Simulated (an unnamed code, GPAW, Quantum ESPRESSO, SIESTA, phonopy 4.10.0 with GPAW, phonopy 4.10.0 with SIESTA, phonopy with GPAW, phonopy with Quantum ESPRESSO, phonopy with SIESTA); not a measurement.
# Li3SI (Pm-3m): zone-centre modes from displaced atoms, part 2 of 3

Is this structure of Li3SI (Pm-3m) stable at the zone centre, and do the programs agree?

Quantum ESPRESSO 7.5; DFT PBE, scalar-relativistic, plane waves, JTH PAW pseudopotentials (first level; the others are named where they enter).

So far, highest optical zone-centre mode (no LO-TO term) (cm⁻¹): step 5 (force constants by phonopy, Quantum ESPRESSO PBE (own cell)) 465.

The structure was built from a prototype and need not be the compound's stable phase.

### 7. Force constants by phonopy, GPAW PBE

Level of this step: DFT PBE, scalar-relativistic, plane waves, GPAW PAW setups (phonopy 4.10.0 with GPAW).

The input, phonons.py:

```python
import numpy as np
import phonopy

ph = phonopy.load('phonopy_disp.yaml', produce_fc=False, is_nac=False)
f = np.load('forces.npy')
ph.forces = f - f.mean(axis=1, keepdims=True)
ph.produce_force_constants()
ph.symmetrize_force_constants()
ph.run_qpoints([[0, 0, 0]])
print('THz', np.round(ph.qpoints.frequencies[0], 3))
ph.set_irreps([0, 0, 0], degeneracy_tolerance=0.05)
ph.show_irreps()
```

The run is started by

```sh
$ python phonons.py
```

The program printed:

```text
THz [-1.072 -1.072 -1.072 -0.     0.     0.     0.515  0.515  0.515  4.356
  4.356  4.356 14.426 14.426 14.426]

-------------------------------
  Irreducible representations
-------------------------------
q-point: [0. 0. 0.]
Point group: m-3m
Point group at q-point: m-3m

Original rotation matrices:

     1         2         3         4         5         6
 --------  --------  --------  --------  --------  --------
  1  0  0  -1  0  0   0 -1  0   0  1  0  -1  0  0   1  0  0
  0  1  0   0 -1  0   1  0  0  -1  0  0   0 -1  0   0  1  0
  0  0  1   0  0 -1   0  0  1   0  0 -1   0  0  1   0  0 -1

     7         8         9        10        11        12
 --------  --------  --------  --------  --------  --------
  0  1  0   0 -1  0   1  0  0  -1  0  0   0 -1  0   0  1  0
 -1  0  0   1  0  0   0 -1  0   0  1  0  -1  0  0   1  0  0
  0  0  1   0  0 -1   0  0 -1   0  0  1   0  0 -1   0  0  1

    13        14        15        16        17        18
 --------  --------  --------  --------  --------  --------
 -1  0  0   1  0  0   0  1  0   0 -1  0   0  0  1   0  0 -1
  0  1  0   0 -1  0   1  0  0  -1  0  0   1  0  0  -1  0  0
  0  0 -1   0  0  1   0  0 -1   0  0  1   0  1  0   0 -1  0

    19        20        21        22        23        24
 --------  --------  --------  --------  --------  --------
  0  0  1   0  0 -1   0  0  1   0  0 -1   0  0  1   0  0 -1
  0 -1  0   0  1  0  -1  0  0   1  0  0   0  1  0   0 -1  0
  1  0  0  -1  0  0   0 -1  0   0  1  0  -1  0  0   1  0  0

    25        26        27        28        29        30
 --------  --------  --------  --------  --------  --------
  0  0 -1   0  0  1   0  0 -1   0  0  1   0  0 -1   0  0  1
  1  0  0  -1  0  0   0 -1  0   0  1  0  -1  0  0   1  0  0
  0 -1  0   0  1  0  -1  0  0   1  0  0   0  1  0   0 -1  0

    31        32        33        34        35        36
 --------  --------  --------  --------  --------  --------
  0  0 -1   0  0  1   0  1  0   0 -1  0   1  0  0  -1  0  0
[...]
37        38        39        40        41        42
 --------  --------  --------  --------  --------  --------
[...]
43        44        45        46        47        48
 --------  --------  --------  --------  --------  --------
[...]
Transformation matrix:

 1.000  0.000  0.000
 0.000  1.000  0.000
 0.000  0.000  1.000

Rotation matrices after transformation matrix:

     E         i        C4        S4       C4^2       sgh
 --------  --------  --------  --------  --------  --------
[...]
C4        S4       C4^2       sgh       C2        sgd
 --------  --------  --------  --------  --------  --------
[...]
C4^2       sgh       C2        sgd       C3        S6
 --------  --------  --------  --------  --------  --------
[...]
C2        sgd       C3        S6        C4        S4
 --------  --------  --------  --------  --------  --------
[...]
C3        S6        C2        sgd       C3        S6
 --------  --------  --------  --------  --------  --------
[...]
C4        S4        C3        S6        C4        S4
 --------  --------  --------  --------  --------  --------
[...]
0  1  0   0 -1  0   0  0  1   0  0 -1   0  0  1   0  0 -1
  1  0  0  -1  0  0   1  0  0  -1  0  0   0 -1  0   0  1  0

    C3        S6        C2        sgd       C3        S6
 --------  --------  --------  --------  --------  --------
  0 -1  0   0  1  0  -1  0  0   1  0  0   0 -1  0   0  1  0
  0  0  1   0  0 -1   0  0  1   0  0 -1   0  0 -1   0  0  1
 -1  0  0   1  0  0   0  1  0   0 -1  0   1  0  0  -1  0  0

    C2        sgd       C3        S6        C4        S4
 --------  --------  --------  --------  --------  --------
 -1  0  0   1  0  0   0  1  0   0 -1  0   1  0  0  -1  0  0
  0  0 -1   0  0  1   0  0 -1   0  0  1   0  0 -1   0  0  1
  0 -1  0   0  1  0  -1  0  0   1  0  0   0  1  0   0 -1  0

Character table:

  1 (  -1.072): T1u
    ( 3,   0.0) ( 3, 180.0) ( 1,   0.0) ( 1, 180.0) ( 1, 180.0) ( 1,   0.0)
    ( 1,   0.0) ( 1, 180.0) ( 1, 180.0) ( 1,   0.0) ( 1, 180.0) ( 1,   0.0)
    ( 1, 180.0) ( 1,   0.0) ( 1, 180.0) ( 1,   0.0) ( 0,   0.0) ( 0,   0.0)
    ( 1, 180.0) ( 1,   0.0) ( 0,   0.0) ( 0,   0.0) ( 1,   0.0) ( 1, 180.0)
    ( 0,   0.0) ( 0,   0.0) ( 1, 180.0) ( 1,   0.0) ( 0,   0.0) ( 0,   0.0)
    ( 1,   0.0) ( 1, 180.0) ( 0,   0.0) ( 0,   0.0) ( 1,   0.0) ( 1, 180.0)
    ( 0,   0.0) ( 0,   0.0) ( 1, 180.0) ( 1,   0.0) ( 0,   0.0) ( 0,   0.0)
    ( 1, 180.0) ( 1,   0.0) ( 0,   0.0) ( 0,   0.0) ( 1,   0.0) ( 1, 180.0)

  4 (  -0.000): T1u
    ( 3,   0.0) ( 3, 180.0) ( 1,   0.0) ( 1, 180.0) ( 1, 180.0) ( 1,   0.0)
    ( 1,   0.0) ( 1, 180.0) ( 1, 180.0) ( 1,   0.0) ( 1, 180.0) ( 1,   0.0)
    ( 1, 180.0) ( 1,   0.0) ( 1, 180.0) ( 1,   0.0) ( 0,   0.0) ( 0,   0.0)
    ( 1, 180.0) ( 1,   0.0) ( 0,   0.0) ( 0,   0.0) ( 1,   0.0) ( 1, 180.0)
    ( 0,   0.0) ( 0,   0.0) ( 1, 180.0) ( 1,   0.0) ( 0,   0.0) ( 0,   0.0)
    ( 1,   0.0) ( 1, 180.0) ( 0,   0.0) ( 0,   0.0) ( 1,   0.0) ( 1, 180.0)
    ( 0,   0.0) ( 0,   0.0) ( 1, 180.0) ( 1,   0.0) ( 0,   0.0) ( 0,   0.0)
    ( 1, 180.0) ( 1,   0.0) ( 0,   0.0) ( 0,   0.0) ( 1,   0.0) ( 1, 180.0)

  7 (   0.515): T2u
[...]
10 (   4.356): T1u
[...]
13 (  14.426): T1u
    ( 3,   0.0) ( 3, 180.0) ( 1,   0.0) ( 1, 180.0) ( 1, 180.0) ( 1,   0.0)
    ( 1,   0.0) ( 1, 180.0) ( 1, 180.0) ( 1,   0.0) ( 1, 180.0) ( 1,   0.0)
    ( 1, 180.0) ( 1,   0.0) ( 1, 180.0) ( 1,   0.0) ( 0,   0.0) ( 0,   0.0)
    ( 1, 180.0) ( 1,   0.0) ( 0,   0.0) ( 0,   0.0) ( 1,   0.0) ( 1, 180.0)
    ( 0,   0.0) ( 0,   0.0) ( 1, 180.0) ( 1,   0.0) ( 0,   0.0) ( 0,   0.0)
    ( 1,   0.0) ( 1, 180.0) ( 0,   0.0) ( 0,   0.0) ( 1,   0.0) ( 1, 180.0)
    ( 0,   0.0) ( 0,   0.0) ( 1, 180.0) ( 1,   0.0) ( 0,   0.0) ( 0,   0.0)
    ( 1, 180.0) ( 1,   0.0) ( 0,   0.0) ( 0,   0.0) ( 1,   0.0) ( 1, 180.0)
```

Worked out from the results:

| Property | Result |
| --- | --- |
| highest optical zone-centre mode (no LO-TO term) | 481.2 cm⁻¹ |
| lowest optical zone-centre mode | -35.75 cm⁻¹ |

No LO-TO term; unit eigenvectors of the mass-weighted matrix. The modes at Γ (shares of kinetic energy by element, %) (negative means imaginary):

| mode | frequency (cm⁻¹) | symmetry | I % | S % | Li % |
| --- | --- | --- | --- | --- | --- |
| 1 | -35.8 | T1u | 20 | 6 | 74 |
| 2 | -35.8 | T1u | 20 | 6 | 74 |
| 3 | -35.8 | T1u | 20 | 6 | 74 |
| 4 | 0.0 | T1u | 71 | 18 | 12 |
| 5 | 0.0 | T1u | 71 | 18 | 12 |
| 6 | 0.0 | T1u | 71 | 18 | 12 |
| 7 | 17.2 | T2u | 0 | 0 | 100 |
| 8 | 17.2 | T2u | 0 | 0 | 100 |
| 9 | 17.2 | T2u | 0 | 0 | 100 |
| 10 | 145.3 | T1u | 10 | 60 | 30 |
| 11 | 145.3 | T1u | 10 | 60 | 30 |
| 12 | 145.3 | T1u | 10 | 60 | 30 |
| 13 | 481.2 | T1u | 0 | 16 | 84 |
| 14 | 481.2 | T1u | 0 | 16 | 84 |
| 15 | 481.2 | T1u | 0 | 16 | 84 |

The highest optical mode goes from 465 cm⁻¹ in the first level to 481 cm⁻¹ in the same cell.

### 8. The two compared: Quantum ESPRESSO PBE JTH PAW 50 (own cell) and GPAW PBE 650

Both runs label their modes, so like is set beside like.

Numbers from this step:

```yaml
root_mean_square_difference: 8.67 cm⁻¹
largest_difference: 15.7 cm⁻¹
```

Optical modes, paired by symmetry label. Frequencies side by side, by row:

| q (reciprocal lattice) | mode | Quantum ESPRESSO PBE JTH PAW 50 (own cell) (cm⁻¹) | GPAW PBE 650 (cm⁻¹) |
| --- | --- | --- | --- |
| 0 0 0 | 1 | -38.94 | -35.75 |
| 0 0 0 | 2 | -38.94 | -35.75 |
| 0 0 0 | 3 | -38.94 | -35.75 |
| 0 0 0 | 7 | 23.61 | 17.16 |
| 0 0 0 | 8 | 23.61 | 17.16 |
| 0 0 0 | 9 | 23.61 | 17.16 |
| 0 0 0 | 10 | 146.8 | 145.3 |
| 0 0 0 | 11 | 146.8 | 145.3 |
| 0 0 0 | 12 | 146.8 | 145.3 |
| 0 0 0 | 13 | 465.5 | 481.2 |
| 0 0 0 | 14 | 465.5 | 481.2 |
| 0 0 0 | 15 | 465.5 | 481.2 |

The largest difference on the solved modes is 15.7 cm⁻¹, 3.4 % of the first level's highest frequency, on a mode that goes from 465 to 481 cm⁻¹.

### 9. Forces on displaced atoms, SIESTA PBE SZP

Strictly confined atomic orbitals (SZP) keep the basis small; forces then carry an error of the basis and a ripple from the real-space grid.

This step: DFT PBE, numerical atomic orbitals (SZP), PseudoDojo norm-conserving pseudopotentials converted to PSML (SIESTA 5.4.2).

The input, forces.py:

```python
import os
import numpy as np
from ase.io import read, write
from ase.units import Rydberg
from ase.calculators.siesta import Siesta
from ase.calculators.siesta.parameters import Species
from glob import glob

def calculator(label):
    return Siesta(label='siesta', directory=label, command='mpirun -n 2 siesta < PREFIX.fdf > PREFIX.out', xc='PBE', basis_set='SZP',
                  energy_shift=0.005 * Rydberg, mesh_cutoff=800 * Rydberg, spin='non-polarized', pseudo_path=os.path.abspath('pseudo'), symlink_pseudos=True,
                  species=[Species(symbol=e, basis_set='SZP', pseudopotential=e + '.psml') for e in ['I', 'S', 'Li']],
                  fdf_arguments={'kgrid.MonkhorstPack': ['4 0 0 0.0', '0 4 0 0.0', '0 0 4 0.0'], 'SCF.DM.Tolerance': 1e-6, 'MaxSCFIterations': 200, 'SCF.MustConverge': True,
                                 'ElectronicTemperature': '0.01 eV', 'SCF.Mixer.Weight': 0.2, 'SCF.Mixer.History': 8, 'Diag.ParallelOverK': True, 'PAO.Polarization.NonPerturbative': True,
                                 'Grid.CellSampling': ['0.5 0.5 0.0', '0.5 0.0 0.5', '0.0 0.5 0.5']})

forces = []
for name in sorted(glob('POSCAR-*')):
    atoms = read(name, format='vasp')
    atoms.calc = calculator(name.replace('POSCAR', 'disp'))
    forces.append(atoms.get_forces())
    print(name, 'energy', round(atoms.get_potential_energy(), 6), 'eV  largest force', round(float(abs(forces[-1]).max()), 5), 'eV/A', flush=True)
np.save('forces.npy', np.array(forces))
```

The input, POSCAR:

```
I  S  Li
 1.0000000000000000
     4.7422312999999994    0.0000000000000000    0.0000000000000000
     0.0000000000000000    4.7422312999999994    0.0000000000000000
     0.0000000000000000    0.0000000000000000    4.7422312999999994
 I   S   Li 
   1   1   3
Direct
  0.0000000000000000  0.0000000000000000  0.0000000000000000
  0.5000000000000000  0.5000000000000000  0.5000000000000000
  0.5000000000000000  0.5000000000000000  0.0000000000000000
  0.5000000000000000  0.0000000000000000  0.5000000000000000
  0.0000000000000000  0.5000000000000000  0.5000000000000000
```

The input, displace.py:

```python
import phonopy
from phonopy.interface.calculator import read_crystal_structure, write_supercells_with_displacements

cell, info = read_crystal_structure('POSCAR', interface_mode='vasp')
ph = phonopy.Phonopy(cell, supercell_matrix=[1, 1, 1], primitive_matrix='P')
ph.generate_displacements(distance=0.03)
write_supercells_with_displacements('vasp', ph.supercell, ph.supercells_with_displacements)
ph.save('phonopy_disp.yaml')
print(len(ph.supercells_with_displacements), 'displaced supercells of', len(ph.supercell), 'atoms')
```

The run is started by

```sh
$ python displace.py
$ python forces.py
```

The program printed:

```text
POSCAR-001 energy -1245.759862 eV  largest force 0.03935 eV/A
POSCAR-002 energy -1245.757388 eV  largest force 0.18824 eV/A
POSCAR-003 energy -1245.758999 eV  largest force 0.11872 eV/A
```

Worked out from the results:

```
net force left over, by displaced cell : 1.00e-5, 8.00e-5, 2.00e-5 eV/Å
```

The largest force components lie between 0.039 and 0.19 eV/Å.

### 10. Force constants by phonopy, SIESTA PBE SZP

phonons.py is that of step 7.

The run is started by

```sh
$ python phonons.py
```

The program printed:

```text
THz [-2.049 -2.049 -2.049 -1.684 -1.684 -1.684 -0.     0.     0.     4.122
  4.122  4.122 15.249 15.249 15.249]

-------------------------------
  Irreducible representations
-------------------------------
q-point: [0. 0. 0.]
Point group: m-3m
Point group at q-point: m-3m

Original rotation matrices:

     1         2         3         4         5         6
 --------  --------  --------  --------  --------  --------
  1  0  0  -1  0  0   0 -1  0   0  1  0  -1  0  0   1  0  0
  0  1  0   0 -1  0   1  0  0  -1  0  0   0 -1  0   0  1  0
  0  0  1   0  0 -1   0  0  1   0  0 -1   0  0  1   0  0 -1

     7         8         9        10        11        12
 --------  --------  --------  --------  --------  --------
[...]
13        14        15        16        17        18
 --------  --------  --------  --------  --------  --------
[...]
37        38        39        40        41        42
[...]
43        44        45        46        47        48
[...]
Transformation matrix:

 1.000  0.000  0.000
 0.000  1.000  0.000
[...]
C2        sgd       C3        S6        C4        S4
[...]
C3        S6        C2        sgd       C3        S6
[...]
C4        S4        C3        S6        C4        S4
[...]
C3        S6        C2        sgd       C3        S6
 --------  --------  --------  --------  --------  --------
[...]
C2        sgd       C3        S6        C4        S4
 --------  --------  --------  --------  --------  --------
[...]
0  0 -1   0  0  1   0  0 -1   0  0  1   0  0 -1   0  0  1
  0 -1  0   0  1  0  -1  0  0   1  0  0   0  1  0   0 -1  0

Character table:

  1 (  -2.049): T2u
    ( 3,   0.0) ( 3, 180.0) ( 1, 180.0) ( 1,   0.0) ( 1, 180.0) ( 1,   0.0)
    ( 1, 180.0) ( 1,   0.0) ( 1, 180.0) ( 1,   0.0) ( 1,   0.0) ( 1, 180.0)
    ( 1, 180.0) ( 1,   0.0) ( 1,   0.0) ( 1, 180.0) ( 0,   0.0) ( 0,   0.0)
[...]
4 (  -1.684): T1u
[...]
7 (  -0.000): T1u
[...]
10 (   4.122): T1u
[...]
13 (  15.249): T1u
[...]
( 0,   0.0) ( 0,   0.0) ( 1, 180.0) ( 1,   0.0) ( 0,   0.0) ( 0,   0.0)
    ( 1, 180.0) ( 1,   0.0) ( 0,   0.0) ( 0,   0.0) ( 1,   0.0) ( 1, 180.0)
```

Worked out from the results:

- highest optical zone-centre mode (no LO-TO term): 508.6 cm⁻¹
- lowest optical zone-centre mode: -68.35 cm⁻¹

No LO-TO term; unit eigenvectors of the mass-weighted matrix. The modes at Γ (shares of kinetic energy by element, %) (negative means imaginary):

| mode | frequency (cm⁻¹) | symmetry | I % | S % | Li % |
| --- | --- | --- | --- | --- | --- |
| 1 | -68.3 | T2u | 0 | 0 | 100 |
| 2 | -68.3 | T2u | 0 | 0 | 100 |
| 3 | -68.3 | T2u | 0 | 0 | 100 |
| 4 | -56.2 | T1u | 17 | 3 | 81 |
| 5 | -56.2 | T1u | 17 | 3 | 81 |
| 6 | -56.2 | T1u | 17 | 3 | 81 |
| 7 | 0.0 | T1u | 71 | 18 | 12 |
| 8 | 0.0 | T1u | 71 | 18 | 12 |
| 9 | 0.0 | T1u | 71 | 18 | 12 |
| 10 | 137.5 | T1u | 13 | 63 | 24 |
| 11 | 137.5 | T1u | 13 | 63 | 24 |
| 12 | 137.5 | T1u | 13 | 63 | 24 |
| 13 | 508.6 | T1u | 0 | 16 | 84 |
| 14 | 508.6 | T1u | 0 | 16 | 84 |
| 15 | 508.6 | T1u | 0 | 16 | 84 |

The highest optical mode goes from 465 cm⁻¹ in the first level to 509 cm⁻¹ in the same cell.

### 11. Side by side: Quantum ESPRESSO PBE JTH PAW 50 (own cell) and SIESTA PBE SZP

Worked out from the results:

```yaml
root_mean_square_difference: 51.73 cm⁻¹
largest_difference: 91.96 cm⁻¹
```

Optical modes, paired by symmetry label. Frequencies side by side, by row:

| q (reciprocal lattice) | mode | Quantum ESPRESSO PBE JTH PAW 50 (own cell) (cm⁻¹) | SIESTA PBE SZP (cm⁻¹) |
| --- | --- | --- | --- |
| 0 0 0 | 1 | -38.94 | -56.16 |
| 0 0 0 | 2 | -38.94 | -56.16 |
| 0 0 0 | 3 | -38.94 | -56.16 |
| 0 0 0 | 7 | 23.61 | -68.35 |
| 0 0 0 | 8 | 23.61 | -68.35 |
| 0 0 0 | 9 | 23.61 | -68.35 |
| 0 0 0 | 10 | 146.8 | 137.5 |
| 0 0 0 | 11 | 146.8 | 137.5 |
| 0 0 0 | 12 | 146.8 | 137.5 |
| 0 0 0 | 13 | 465.5 | 508.6 |
| 0 0 0 | 14 | 465.5 | 508.6 |
| 0 0 0 | 15 | 465.5 | 508.6 |

The largest difference on the solved modes is 92.0 cm⁻¹, 20 % of the first level's highest frequency, on a mode that goes from 24 to 68i cm⁻¹.

### 12. Displaced cells, SIESTA PBE TZP

Strictly confined atomic orbitals (TZP) keep the basis small; forces then carry an error of the basis and a ripple from the real-space grid.

This step: DFT PBE, numerical atomic orbitals (TZP), PseudoDojo norm-conserving pseudopotentials converted to PSML (SIESTA 5.4.2).

Changes to forces.py since step 9:

```diff
@@ -9,5 +9,5 @@
 def calculator(label):
-    return Siesta(label='siesta', directory=label, command='mpirun -n 2 siesta < PREFIX.fdf > PREFIX.out', xc='PBE', basis_set='SZP',
+    return Siesta(label='siesta', directory=label, command='mpirun -n 2 siesta < PREFIX.fdf > PREFIX.out', xc='PBE', basis_set='TZP',
                   energy_shift=0.005 * Rydberg, mesh_cutoff=800 * Rydberg, spin='non-polarized', pseudo_path=os.path.abspath('pseudo'), symlink_pseudos=True,
-                  species=[Species(symbol=e, basis_set='SZP', pseudopotential=e + '.psml') for e in ['I', 'S', 'Li']],
+                  species=[Species(symbol=e, basis_set='TZP', pseudopotential=e + '.psml') for e in ['I', 'S', 'Li']],
                   fdf_arguments={'kgrid.MonkhorstPack': ['4 0 0 0.0', '0 4 0 0.0', '0 0 4 0.0'], 'SCF.DM.Tolerance': 1e-6, 'MaxSCFIterations': 200, 'SCF.MustConverge': True,
```

POSCAR is that of step 9.

displace.py is that of step 9.

The run is started by

```sh
$ python displace.py
$ python forces.py
```

The program printed:

```text
POSCAR-001 energy -1246.078844 eV  largest force 0.04113 eV/A
POSCAR-002 energy -1246.076393 eV  largest force 0.18666 eV/A
POSCAR-003 energy -1246.078041 eV  largest force 0.11152 eV/A
```

Numbers from this step:

```
net force left over, by displaced cell : 5.00e-5, 1.00e-4, 3.00e-5 eV/Å
```

The largest force components lie between 0.041 and 0.19 eV/Å.

[end of part 2 of 3]

[Host names and launcher messages were left out of these logs when they were recorded.]

[Logs are printed without paths, hosts, clocks, repeated set-up lines and the standing remarks that a program may print on its own settings, such as how far it seeks lower states.]

[Hosts, paths, dates, database ids (printed as entryN), source tags and the programs' standing remarks are cut or masked in the printed files.]
